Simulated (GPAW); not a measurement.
Computed results, one entry a study.

```
Near-edge structure at the Mo L₃ edge of Mo on a W site in WS2 monolayer
1.0
    -6.36000   -5.50792    0.00000
     1.59000   -8.26188    0.00000
     0.00000    0.00000   12.74000
Mo W S
1 6 14
Direct
  0.00000 0.00000 0.50000
  0.28551 0.14296 0.50000
  0.14296 0.57153 0.50000
  0.57153 0.28551 0.50000
  0.42844 0.71420 0.50000
  0.85736 0.42844 0.50000
  0.71420 0.85736 0.50000
  0.76186 0.04763 0.62327
  0.04763 0.19051 0.62327
  0.90477 0.61906 0.62333
  0.33333 0.33333 0.62332
  0.19051 0.76186 0.62327
  0.61906 0.47617 0.62333
  0.47617 0.90477 0.62333
  0.76186 0.04763 0.37673
  0.04763 0.19051 0.37673
  0.90477 0.61906 0.37667
  0.33333 0.33333 0.37668
  0.19051 0.76186 0.37673
  0.61906 0.47617 0.37667
  0.47617 0.90477 0.37667
# method: X-ray absorption from dipole matrix elements to empty bands, plane-wave PAW PBE (and 2 further levels or steps)
# program: GPAW 26.7.0
# settings of one run: absorber element Mo, edge L3, core hole XCH, cutoff 400 eV, 2×2×1 k-mesh, smearing width 0.04 eV, charge keyword -1 e, hole distance 8.413 Å, k mesh spectrum 2×2×1, empty bands 253, core width tabulated 1.78 eV
# cost: 7 runs, 19 min in all on 4 MPI ranks of Arm Neoverse V2, shared host (the runs of this entry)
# notes: Only the L₃ part is meant: spin–orbit coupling of the core level isn’t computed and the L₂ copy isn’t added. The script folds with a Gaussian, whereas the core hole’s own line is a Lorentzian, so the onset is too steep and the first peak too high. The mesh is coarse (0.43 Å⁻¹ between points), so small maxima may be mesh ripples.
# absorber and edge: Mo L₃, atom 1 of the ground-state input (counted from 1)
# surroundings: 6 S at 2.42 Å (trigonal prismatic; the defect atom itself)
# highest intensity below 20 eV: 0.6 eV above the zero, height 6.38
```

[Logs are printed without paths, hosts, clocks, repeated set-up lines and the standing remarks that a program may print on its own settings, such as how far it seeks lower states.]

[Hosts, paths, dates, database ids (printed as entryN), source tags and the programs' standing remarks are cut or masked in the printed files.]

[Lists of maxima count a maximum above −3 eV only where it reaches 4 % of the highest in the window and stands out from its surroundings by 2 % of it (1.5 % where it reaches 55 %); shoulders and weaker maxima are passed over, and of the rest the first, up to two pre-edge ones and the few strongest are named.]
